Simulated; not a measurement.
# 1T-MgBr2 bilayer (AA) in a perpendicular field, part 2 of 2

Aim: how the 1T-MgBr2 bilayer (AA) screens a field along its normal, and what the field does to its bands. A positive field points along +c.

Plane-wave DFT, PBE-D3(BJ), built-in PAW.

So far, gap on the k-mesh (eV): step 2 (relaxing the slab) 4.68.

## Step 3: Atoms held, field 0, start network

A sawtooth potential applies the field, turning back in the middle of the vacuum. With the dipole correction the typed value is the field outside the slab. The induced dipole is small, so the SCF threshold is tight.

The cell differs from the one that the last finished run ended in (c 47.352 → 27.323 Å).

Contents of input.yaml:

```yaml
crystal:
  lattice:
    - [3.8219110657, 0.0, 0.0]
    - [-1.9109555329, 3.3098720739, 0.0]
    - [0.0, 0.0, 27.3230192554]
  atoms:
    - { symbol: Br, position: [0.6666666667, 0.3333333333, 0.3293925871] }
    - { symbol: Mg, position: [0.0, 0.0, 0.3848974059] }
    - { symbol: Br, position: [0.3333333333, 0.6666666667, 0.4402337421] }
    - { symbol: Br, position: [0.6666666667, 0.3333333333, 0.5597662579] }
    - { symbol: Mg, position: [0.0, 0.0, 0.6151025941] }
    - { symbol: Br, position: [0.3333333333, 0.6666666667, 0.6706074129] }
kpoints:
  mp_grid: { grid: [12, 12, 1] }
  band_path:
    path: [[0, 0, 0], [0.5, 0, 0], [0.33333333, 0.33333333, 0], [0, 0, 0]]
    npoints: 16
hamiltonian:
  xc: pbe
  dispersion: d3bj
scf:
  occupations: { method: fermi_dirac, width: 0.02585 }
  convergence: { dr2_threshold: 1.0e-10 }
efield:
  axis: 3
  dipole_correction: true
  ramp_position: 0.97
  ramp_width: 0.06
  amplitude: 0
output:
  dos: { projected: true, e_range: [-6, 5] }
  write_potential: true
  write_density: true
  volumetric_format: npy
  elf: true
```

Started as:

```sh
$ dft run input.yaml --threads 4 --pin off --max-ram 8192MiB --backend cpu --events-out ev --progress --plain --runs-dir out
```

Numbers of over 12 decimals in the logs are rounded to 6 here.

The log of the run:

```text
[...]
Crystal: 6 atoms, lattice volume = 345.637 Å³
Basis set: ecut = 420 eV, 6763 PW (Γ)
Bands: 30, of which v1, the nominal top of the filled ones, is band 24 counted from 1 (23 counted from 0)
Symmetry: 6 space group operations
k-points: 19 of 144 (time reversal used)
[...]
SCF iter   1: F=—  HF=-14990.684078 eV  |F-HF|=—  |Δ(HF+E_count)|=         —  Δρ=4.57e-4  dr2=1.71e-3  ethr=1.77e-3  p=0.000 e·Å  D=8.76e-14 V/Å  ΔV_dip=-0.00 eV  dr2_dipole=1.81e-8  V_vac-E_F(+/−)=4.95/4.95 eV  ⟨swp⟩=14.6  Hψ=3998  notcnv=0
efield: sawtooth ramp at fractional position 0.9700 (set: `efield.ramp_position`, or a place that a band, a saddle search or an elastic batch's reference lends), width 0.0600; the density the first Hamiltonian is built on has a dipole p = 0.000 e·Å; the dipole correction subtracts the counter field D = 8.76e-14 V/Å, which shifts the + side's vacuum level by -0.00 eV against the − side's; the planar-averaged density in the ramp window peaks in size at 2.0e-6 e/Å³
[...]
SCF iter   2: F=—  HF=-14990.687101 eV  |F-HF|=—  |Δ(HF+E_count)|=   3.02e-3  Δρ=3.51e-4  dr2=1.06e-3  ethr=3.57e-6  p=0.000 e·Å  D=3.47e-5 V/Å  ΔV_dip=-0.00 eV  dr2_dipole=2.02e-8  V_vac-E_F(+/−)=4.98/4.98 eV  ⟨swp⟩=3.2  Hψ=1415  notcnv=0  defer=33
[...]
SCF iter  10: F=-14990.687110 eV  HF=-14990.687110 eV  |F-HF|=1.09e-11  |Δ(HF+E_count)|=  5.09e-11  Δρ=1.97e-8  dr2=3.43e-12  ethr=1.00e-12  p=0.000 e·Å  D=2.46e-8 V/Å  ΔV_dip=-0.00 eV  dr2_dipole=1.41e-14  V_vac-E_F(+/−)=4.96/4.96 eV  ⟨swp⟩=11.4  Hψ=1943  notcnv=0
SCF 1 converged in 10 iterations: F = -14990.687110 eV  dr2 = 3.43e-12
[...]
NSCF: frozen V_eff on 49 k-points
efield: sawtooth ramp at fractional position 0.9700 (kept from the solve that this one continues, or follows in the run), width 0.0600; the density the first Hamiltonian is built on has a dipole p = 0.000 e·Å; the dipole correction subtracts the counter field D = 2.46e-8 V/Å, which shifts the + side's vacuum level by -0.00 eV against the − side's; the planar-averaged density in the ramp window peaks in size at 8.2e-7 e/Å³
WARN: The output density's exchange-correlation potential varies sharply where the density is thin. Do not read a vacuum level from v_tot or v_xc, or from such a field of the output density. On a cell that repeats whose density bears no net charge and no dipole along the vacuum's axis use v_es (v_loc + v_h of the components); under efield.dipole_correction with no amplitude use v_es + v_field, which holds any externa [...]
SCF converged after 10 iterations
Free energy (F): -14990.687110 eV
[...]
Internal energy: -14990.687110 eV  (E = F + TS)
E sigma→0 (E₀):  -14990.687110 eV
Fermi energy:    -0.390012 eV
Dipole field:    D = -0.000000 V/Å  (p = -0.000000 e·Å, saw-weighted, corrected)
Work function:   Φ+ = 4.9585 eV   Φ− = 4.9585 eV
Levels:          The Fermi level and band energies are counted from a zero that moves with the ramp; work functions are not
[...]
--- Band table (eV; the first three rows and the last of 19) ---
  k-point 0: bands = [... 20 lower, -2.7952, -2.7952, -2.7565, -2.7565, 1.9276, 2.4803, 3.3206, 3.3570, ... 2 higher]
  k-point 1: bands = [... 20 lower, -2.9848, -2.8530, -2.8207, -2.7744, 2.2254, 2.7164, 3.6062, 3.6492, ... 2 higher]
  k-point 2: bands = [... 20 lower, -3.2567, -2.9005, -2.8962, -2.8384, 2.8677, 3.1809, 4.1057, 4.1759, ... 2 higher]
  k-point 18: bands = [... 20 lower, -3.5863, -3.5863, -3.2939, -3.2939, 3.3985, 3.8105, 5.0460, 5.0460, ... 2 higher]
```

It took 21 s on 4 threads of Intel Xeon at 2.50GHz (Skylake/Cascade Lake), shared host; peak memory 0.74 GiB; 76 s of CPU time.

The column dr2 measures how far the density is from self-consistency, as an energy; F and HF (Harris–Foulkes) agree once it is small.

Numbers from this step:

```yaml
dipole_along_the_normal: -1.85e-7 e·Å
gap_along_the_path: 4.684 eV
smallest_direct_gap_along_the_path: 4.684 eV
ionisation_energy_upper_face: 7.325 eV
electron_affinity_upper_face: 2.641 eV
gap_the_smaller_of_path_and_mesh: 4.684 eV
```

Running mean over a fixed 2.7 Å (it still follows the layers) of the planar mean; the ramp of the sawtooth is left out. The electron's electrostatic potential energy less the Fermi level by z:

z (Å), electron's electrostatic potential energy less the Fermi level (eV) and a bar from the least value:
```
      3.5       4.96 ##############################
      4.0       4.96 ##############################
      4.5       4.96 ##############################
      5.0       4.96 ##############################
      5.5       4.95 ##############################
      6.0       4.93 ##############################
      6.5       4.82 ##############################
      7.0       4.29 ############################
      7.5       2.36 #######################
      8.0      -0.24 ################
      8.5      -2.08 ###########
      9.0      -3.83 ######
      9.5      -5.80 #
     10.0      -6.12 
     10.5      -5.80 #
     11.0      -6.11 
     11.5      -5.91 #
     12.0      -4.01 ######
     12.5      -2.26 ###########
     13.0      -0.67 ###############
     13.5       0.90 ###################
     14.0       0.50 ##################
     14.5      -1.32 #############
     15.0      -2.79 #########
     15.5      -4.77 ####
     16.0      -6.20 
     16.5      -5.94 #
     17.0      -5.86 #
     17.5      -6.23 
     18.0      -5.20 ###
     18.5      -3.12 ########
     19.0      -1.54 #############
     19.5       0.65 ##################
     20.0       3.20 #########################
     20.5       4.59 #############################
     21.0       4.88 ##############################
     21.5       4.94 ##############################
     22.0       4.96 ##############################
     22.5       4.96 ##############################
     23.0       4.96 ##############################
     23.5       4.96 ##############################
     24.0       4.96 ##############################
```

The density of states has structure finer than the step of the table below, so its rows give means over 0.5 eV, whole bins alone (the curve runs from -6 to 4.31 eV). Peaks (eV: height): -5.37: 10.3, -5.23: 10.3, -5.06: 20.2, -3.96: 10.9, -3.63: 9.68, -3.08: 19.2, -2.83: 23.6.

Table of density of states by energy, zero at the Fermi level of the run, which the smearing sets inside the gap; means over each step:

energy (eV), density of states (states/eV a cell) and a bar:
```
     -5.5        5.7 #############
     -5.0        6.7 ###############
     -4.5        2.8 ######
     -4.0        5.7 #############
     -3.5        8.1 ##################
     -3.0       13.5 ##############################
     -2.5        5.4 ############
     -2.0        0.0 
     -1.5        0.0 
     -1.0        0.0 
     -0.5        0.0 
      0.0        0.0 
      0.5        0.0 
      1.0        0.0 
      1.5        0.0 
      2.0        0.0 
      2.5        0.1 
      3.0        0.8 ##
      3.5        3.6 ########
      4.0        3.7 ########
```

Projected DOS per atom over height of the atomic layer and energy from the Fermi level. Layers: Br Mg Br Br Mg Br from below.

Ten even steps from '0' (0.00 states/eV) to '9' (3.51 states/eV), each cell a mean:
```
010010
030030
010010
000000
000000
000000
000000
000000
000000
000000
000000
000000
000000
000000
303303
909909
605506
404404
202202
303303
414414
001100
```
Columns: height of the atomic layer (Å) from 9 to 18.3 (not evenly spaced); rows upwards: energy from the Fermi level (eV) from -5.96 to 4.3.

Electronic bands along the path, in eV, zero at the Fermi level of the run, which the smearing sets inside the gap:

```
  point  band 21  band 22  band 23  band 24  band 25  band 26  band 27  band 28
      Γ    -2.41    -2.41    -2.37    -2.37     2.32     2.87     3.71     3.75
halfway    -2.89    -2.63    -2.59    -2.55     3.65     3.83     4.37     4.58
      M    -3.01    -2.97    -2.86    -2.77     3.05     3.13     4.26     4.41
halfway    -3.20    -3.08    -2.94    -2.84     3.64     3.69     4.97     5.26
      K    -3.20    -3.20    -2.90    -2.90     3.79     4.20     5.44     5.44
halfway    -3.03    -2.92    -2.76    -2.58     4.05     4.12     4.97     4.99
      Γ    -2.41    -2.41    -2.37    -2.37     2.32     2.87     3.71     3.75
```

Electrostatic potential energy in the ca plane at fractional y = 0.000, with atoms of Mg within 0.2 Å of it. With pseudopotentials it is smooth inside the atoms' cores, unlike the true potential.

Ten even steps from '0' (-38 eV) to '9' (5 eV), each cell a mean:
```
99999999999999999999985000479999999999850003
99999999999999999999987424789999999999875246
99999999999999999999988777889999999999888778
99999999999999999998888888888899999998888888
99999999999999999998889999988899999988889999
99999999999999999998889999988899999988889999
99999999999999999999888888888999999999888888
99999999999999999999988666789999999999887667
99999999999999999999986201589999999999862015
99999999999999999999974000378999999999850002
```
Columns run along c (16.0 Å, from fractional 0.06 to 0.65 of the cell; values clipped at the 3rd and 97th percentile), rows up along a (3.8 Å). Atoms in or near the plane, at fractional coordinates: Mg at (0.38, 0.00), Mg at (0.62, 0.00).

ELF in the ca plane at fractional y = 0.000, with atoms of Mg within 0.2 Å of it. It is the smooth field of the valence electrons, not physical close to the nuclei.

Ten even steps from '0' (0.00) to '9' (0.80), each cell a mean:
```
00000000000000000000001444100000000000014442
00000000000000000012320131023210000123311320
00000000000000001356774101477652001467751003
00000000000000013689997313799984003799974126
00000000000000024799997313799995004899984126
00000000000000024789997313799985003899984126
00000000000000012478886212688873002688873115
00000000000000000134552000145431000245520001
00000000000000000001110344111100000011103441
00000000000000000000002424200000000000014343
```
Columns run along c (16.0 Å, from fractional 0.06 to 0.65 of the cell), rows up along a (3.8 Å). Atoms in or near the plane, at fractional coordinates: Mg at (0.38, 0.00), Mg at (0.62, 0.00).

Valence density in the ca plane at fractional y = 0.000, with atoms of Mg within 0.2 Å of it. It is the smooth field of the valence electrons, not physical close to the nuclei.

Values in units of 1e0 e/Å³, 6 rows by 16 columns, each cell a mean:
```
0.0 0.0 0.0 0.0 0.0 0.0 0.0 0.1 4.2 2.8 0.1 0.0 0.0 0.1 1.8 5.2
0.0 0.0 0.0 0.0 0.0 0.0 0.1 0.2 0.1 0.1 0.2 0.0 0.0 0.2 0.1 0.1
0.0 0.0 0.0 0.0 0.0 0.0 0.1 0.3 0.1 0.2 0.3 0.1 0.1 0.3 0.2 0.1
0.0 0.0 0.0 0.0 0.0 0.0 0.1 0.3 0.1 0.2 0.3 0.1 0.1 0.3 0.2 0.1
0.0 0.0 0.0 0.0 0.0 0.0 0.0 0.1 0.3 0.2 0.1 0.0 0.0 0.1 0.2 0.3
0.0 0.0 0.0 0.0 0.0 0.0 0.0 0.1 7.6 5.1 0.0 0.0 0.0 0.0 3.2 9.4
```
Columns run along c (16.0 Å, from fractional 0.06 to 0.65 of the cell), rows up along a (3.8 Å). Atoms in or near the plane, at fractional coordinates: Mg at (0.38, 0.00), Mg at (0.62, 0.00).

The gap is 4.68 eV, with the valence edge 7.33 eV and the conduction edge 2.64 eV under the upper vacuum level.

## Step 4: Single point, field 0.1 V/Å

input.yaml, as its differences from that of step 3:

```diff
@@ -26,7 +26,6 @@
   dipole_correction: true
-  ramp_position: 0.97
-  ramp_width: 0.06
-  amplitude: 0
+  ramp_position: 0.9597
+  ramp_width: 0.0805
+  amplitude: 0.1
 output:
-  dos: { projected: true, e_range: [-6, 5] }
   write_potential: true
@@ -34,2 +33 @@
   volumetric_format: npy
-  elf: true
```

The log of the run:

```text
[...]
Crystal: 6 atoms, lattice volume = 345.637 Å³
Basis set: ecut = 420 eV, 6763 PW (Γ)
Bands: 30, of which v1, the nominal top of the filled ones, is band 24 counted from 1 (23 counted from 0)
Symmetry: 6 space group operations
k-points: 19 of 144 (time reversal used)
[...]
k-point 0: bands = [... 20 lower, -2.8738, -2.8738, -2.6698, -2.6698, 1.9047, 2.4955, 3.2449, 3.4347, ... 2 higher]
  k-point 1: bands = [... 20 lower, -2.9424, -2.8966, -2.8207, -2.6916, 2.1991, 2.7344, 3.5286, 3.7258, ... 2 higher]
  k-point 2: bands = [... 20 lower, -3.2381, -2.9710, -2.8770, -2.7627, 2.8287, 3.2107, 3.9883, 4.2524, ... 2 higher]
  k-point 18: bands = [... 20 lower, -3.6317, -3.5992, -3.2839, -3.2438, 3.3760, 3.8318, 5.0086, 5.0503, ... 2 higher]
[key lines of the parts left out:]
SCF converged after 11 iterations
Free energy (F): -14990.690159 eV
Fermi energy:    -0.362139 eV
Dipole field:    D = 0.031927 V/Å  (p = 0.060984 e·Å, saw-weighted, corrected)
```

Elapsed: 22 s, on 4 threads; peak memory 0.67 GiB; 83 s of CPU time.

The dipole is 0.0610 e·Å, and the gap 4.575 eV.

## Step 5: Single point, field -0.1 V/Å

input.yaml, as its differences from that of step 4:

```diff
@@ -28,3 +28,3 @@
   ramp_width: 0.0805
-  amplitude: 0.1
+  amplitude: -0.1
 output:
```

The log of the run:

```text
[...]
Crystal: 6 atoms, lattice volume = 345.637 Å³
Basis set: ecut = 420 eV, 6763 PW (Γ)
Bands: 30, of which v1, the nominal top of the filled ones, is band 24 counted from 1 (23 counted from 0)
Symmetry: 6 space group operations
k-points: 19 of 144 (time reversal used)
[...]
k-point 0: bands = [... 20 lower, -2.8740, -2.8740, -2.6700, -2.6700, 1.9045, 2.4953, 3.2447, 3.4345, ... 2 higher]
  k-point 1: bands = [... 20 lower, -2.9426, -2.8968, -2.8209, -2.6918, 2.1989, 2.7343, 3.5284, 3.7256, ... 2 higher]
  k-point 2: bands = [... 20 lower, -3.2383, -2.9712, -2.8772, -2.7629, 2.8285, 3.2105, 3.9881, 4.2522, ... 2 higher]
  k-point 18: bands = [... 20 lower, -3.6319, -3.5994, -3.2841, -3.2440, 3.3758, 3.8317, 5.0085, 5.0501, ... 2 higher]
[key lines of the parts left out:]
SCF converged after 11 iterations
Free energy (F): -14990.690159 eV
Fermi energy:    -0.362325 eV
Dipole field:    D = -0.031927 V/Å  (p = -0.060985 e·Å, saw-weighted, corrected)
```

The job ended after 22 s (4 threads; peak memory 0.67 GiB; 81 s of CPU time).

The dipole is -0.0610 e·Å, and the gap 4.575 eV.

## Step 6: Atoms held, field 0.2 V/Å

input.yaml, as its differences from that of step 5:

```diff
@@ -28,3 +28,3 @@
   ramp_width: 0.0805
-  amplitude: -0.1
+  amplitude: 0.2
 output:
```

The log of the run:

```text
[...]
Crystal: 6 atoms, lattice volume = 345.637 Å³
Basis set: ecut = 420 eV, 6763 PW (Γ)
Bands: 30, of which v1, the nominal top of the filled ones, is band 24 counted from 1 (23 counted from 0)
Symmetry: 6 space group operations
k-points: 19 of 144 (time reversal used)
[...]
k-point 0: bands = [... 20 lower, -2.9049, -2.9012, -2.5615, -2.5615, 1.8419, 2.5329, 3.1553, 3.4891, ... 2 higher]
  k-point 1: bands = [... 20 lower, -2.9565, -2.8768, -2.7422, -2.5851, 2.1285, 2.7773, 3.4209, 3.6161, ... 2 higher]
  k-point 2: bands = [... 20 lower, -3.1632, -3.0529, -2.8267, -2.6593, 2.7350, 3.2720, 3.7469, 4.0902, ... 2 higher]
  k-point 18: bands = [... 20 lower, -3.7161, -3.6489, -3.2337, -3.1560, 3.3182, 3.8857, 4.9447, 5.0215, ... 2 higher]
[key lines of the parts left out:]
SCF converged after 11 iterations
Free energy (F): -14990.699308 eV
Fermi energy:    -0.339985 eV
Dipole field:    D = 0.063863 V/Å  (p = 0.121985 e·Å, saw-weighted, corrected)
```

The job ended after 23 s (4 threads; peak memory 0.67 GiB).

The dipole is 0.122 e·Å, and the gap 4.403 eV.

## Step 7: Atoms held, field 0.3 V/Å

input.yaml, as its differences from that of step 6:

```diff
@@ -26,5 +26,5 @@
   dipole_correction: true
-  ramp_position: 0.9597
-  ramp_width: 0.0805
-  amplitude: 0.2
+  ramp_position: 0.9571
+  ramp_width: 0.0858
+  amplitude: 0.3
 output:
```

The log of the run:

```text
[...]
Crystal: 6 atoms, lattice volume = 345.637 Å³
Basis set: ecut = 420 eV, 6763 PW (Γ)
Bands: 30, of which v1, the nominal top of the filled ones, is band 24 counted from 1 (23 counted from 0)
Symmetry: 6 space group operations
k-points: 19 of 144 (time reversal used)
[...]
k-point 0: bands = [... 20 lower, -2.8330, -2.8330, -2.4490, -2.4490, 1.7493, 2.5703, 2.9974, 3.1089, ... 2 higher]
  k-point 1: bands = [... 20 lower, -2.8956, -2.8035, -2.6436, -2.4744, 2.0259, 2.8122, 3.1191, 3.3844, ... 2 higher]
  k-point 2: bands = [... 20 lower, -3.1453, -3.0472, -2.7578, -2.5516, 2.6063, 3.2758, 3.4334, 3.9128, ... 2 higher]
  k-point 18: bands = [... 20 lower, -3.8156, -3.7124, -3.1673, -3.0536, 3.2406, 3.9561, 4.8615, 4.9660, ... 2 higher]
[key lines of the parts left out:]
SCF converged after 11 iterations
Free energy (F): -14990.714558 eV
Fermi energy:    -0.330626 eV
Dipole field:    D = 0.095815 V/Å  (p = 0.183016 e·Å, saw-weighted, corrected)
```

Run time: 24 s. Hardware: 4 threads; peak memory 0.67 GiB; 88 s of CPU time.

The dipole is 0.183 e·Å, and the gap 4.198 eV.

## Step 8: Response, atoms held

This step: plane-wave DFT, PBE-D3(BJ), built-in PAW; response to a field along the normal, atoms held.

The dipoles give the slope, and the difference of two potentials shows where the field is screened.

This step gave:

```
equivalent conductor thickness p/(ε₀AE) : 8.723 Å
distance between the outer atoms        : 9.323 Å
```

The dipole of the cell by applied field:

| applied field (V/Å) | dipole of the cell (e·Å) |
| --- | --- |
| -0.100 | -0.0610 |
| 0.000 | -1.8e-7 |
| 0.100 | 0.0610 |
| 0.200 | 0.122 |
| 0.300 | 0.183 |

Local field over the applied field, running mean. From the potentials at -0.1 and 0.1 V/Å; running mean over 2.8 Å. Local field over applied field against z:

| z (Å) | local field over applied field |
| --- | --- |
| 5 | 0.997 |
| 6 | 0.971 |
| 7 | 0.817 |
| 8 | 0.518 |
| 9 | 0.284 |
| 10 | 0.225 |
| 11 | 0.225 |
| 12 | 0.277 |
| 13 | 0.414 |
| 14 | 0.442 |
| 15 | 0.316 |
| 16 | 0.235 |
| 17 | 0.220 |
| 18 | 0.251 |
| 19 | 0.423 |
| 20 | 0.727 |
| 21 | 0.943 |
| 22 | 0.994 |
| 23 | 0.999 |

The induced electron density oscillates, so the rows of the table below give means over windows of 2.99 Å about each position, cut where the curve ends. Its maxima inside the range that stand out by 2 % of the span (Å: e/Å³ per V/Å): 8.1: 0.00362, 11.1: 0.00228, 14.4: 0.00323, 17.4: 0.00232. Its minima: 10.0: -0.00232, 12.9: -0.00323, 16.2: -0.00228, 19.2: -0.00362.

Electrons, planar mean, per unit field. Induced electron density against z; means over each step:

| z (Å) | induced electron density (e/Å³ per V/Å) |
| --- | --- |
| 5.62 | 1.8e-4 |
| 8.61 | 0.00110 |
| 11.60 | -4.3e-4 |
| 14.59 | 6.5e-4 |
| 17.58 | -3.2e-4 |
| 20.57 | -0.00119 |

The smaller of the gaps on the path and on the k-mesh, counted as 0 under 0.03 eV; in a wide-gap layer a fall can come from a state in the tilted vacuum. The gap by applied field:

| applied field (V/Å) | gap (eV) |
| --- | --- |
| -0.100 | 4.57 |
| 0.000 | 4.68 |
| 0.100 | 4.57 |
| 0.200 | 4.40 |
| 0.300 | 4.20 |

By hand: between -0.1 and 0.1 V/Å the dipole changes by 0.1220 e·Å, a slope of 0.6098 e·Å²/V. A perfect conductor of thickness t has p = ε₀AEt, so t = 180.95 × 0.6098 / 12.650 = 8.72 Å (e/ε₀ = 180.95 V·Å, A in Å²).

The induced dipole is that of a conductor 8.72 Å thick.

## Step 9: Outcome

| Quantity | Value |
| --- | --- |
| gap without field | 4.68 eV |
| ionisation energy, upper face | 7.33 eV |
| electron affinity, upper face | 2.64 eV |
| equivalent conductor thickness, atoms held | 8.72 Å |

The induced dipole equals that of a perfect conductor 8.72 Å thick, while the outer atoms lie 9.32 Å apart; an out-of-plane ε follows only once a thickness t is chosen, by 1 − 1/ε = 8.72 Å / t. The gap goes from 4.68 eV to 4.20 eV at 0.3 V/Å. In a field the lowest empty level of a wide-gap layer can be a state in the vacuum, whose place depends on the cell. With the field reversed the gap is 4.57 eV at -0.1 V/Å. Semilocal functionals give gaps that are too small, and excitons are not included. Spin-orbit coupling is left out.

[Logs are printed without paths, hosts, clocks, repeated set-up lines and the standing remarks that a program may print on its own settings, such as how far it seeks lower states.]

[Hosts, paths, dates, database ids (printed as entryN), source tags and the programs' standing remarks are cut or masked in the printed files.]

[Maps of the electrostatic potential energy from the program leave out the sawtooth potential of an applied field or a dipole correction, so their vacuum need not be flat; planar profiles and work functions include it.]
